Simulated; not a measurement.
# SnGe monolayer: energy less the reference against strain, fitted and tested on a withheld row

System: SnGe monolayer, 1 Ge and 1 Sn in the cell.

Method: DFT PBEsol, scalar-relativistic, plane waves, PAW; PAW set soft_1. Settings shared by all rows: cutoff 420 eV, 9×9×1 k-mesh, Gaussian occupations, smearing width 0.01 eV. The width is clamped, so the contraction across the strain that a free sheet shows is left out. At strain (%) 5 the gap on the mesh is under 0.05 eV, where mesh and smearing no longer suit, so this member is left out. Spin-orbit coupling is left out, which can matter for the heavy elements here. The starting cell was built on a prototype and not taken from a measurement. The PAW files were made for PBE; the program adapts parts of them to the functional of the run, but their partial waves stay those of PBE, an approximation that was not tested in this session.

Energies are extrapolated to zero smearing, and E0 is that at rest; members with a gap under 0.05 eV are left out; the cell is clamped and the atoms are relaxed; all runs use 9×9×1 k points and Gaussian smearing of 0.01 eV.

The table, with one value held back:

```tsv
strain (%)	energy less the reference (meV/atom)
-3	9.36
-2	4.12
-1	1.02
0	0.00
1	0.98
2	3.89
3	?
4	15.12
```

Fit the rows given and predict the energy less the reference at strain = 3 %.

**Law.** Counted from rest, the energy starts with the square of the strain, and a cubic term holds the first anharmonic part. In symbols, E = c2 x² + c3 x³, x in %, with energy less the reference in meV/atom.

**Fit.** Least squares on 6 rows gives c2 = 0.99962 and c3 = -0.013647.

```tsv
strain (%)	computed	fit	computed − fit
-3	9.36	9.365	-0.005
-2	4.12	4.108	0.012
-1	1.02	1.013	0.007
1	0.98	0.986	-0.006
2	3.89	3.889	0.001
4	15.12	15.121	-0.001
```

The cubic term is negative, so stretching costs less than compression of the same size.

**Prediction.** At strain = 3 % the law predicts 8.628 meV/atom. The computed value is 8.63 meV/atom, within one unit of its last digit of the prediction. The row lies between fitted rows, so this is an interpolation. The miss is of the size of the rounding of the printed values.

Wall times in the study that this comes from, which may hold more runs than are used here (PBEsol, SnGe, 2 atoms, k-mesh 9×9×1, cutoff 420 eV), all on 4 threads of Arm Neoverse V1, shared host:

| run | runs | wall time |
| --- | --- | --- |
| cell relaxation | 2 | 11 to 16 s each |
| DFPT phonons | 8 | 26 to 41 s each |
| relaxation of atoms | 7 | 19 to 22 s each |

[Logs are printed without paths, hosts, clocks, repeated set-up lines and the standing remarks that a program may print on its own settings, such as how far it seeks lower states.]

[Hosts, paths, dates, database ids (printed as entryN), source tags and the programs' standing remarks are cut or masked in the printed files.]
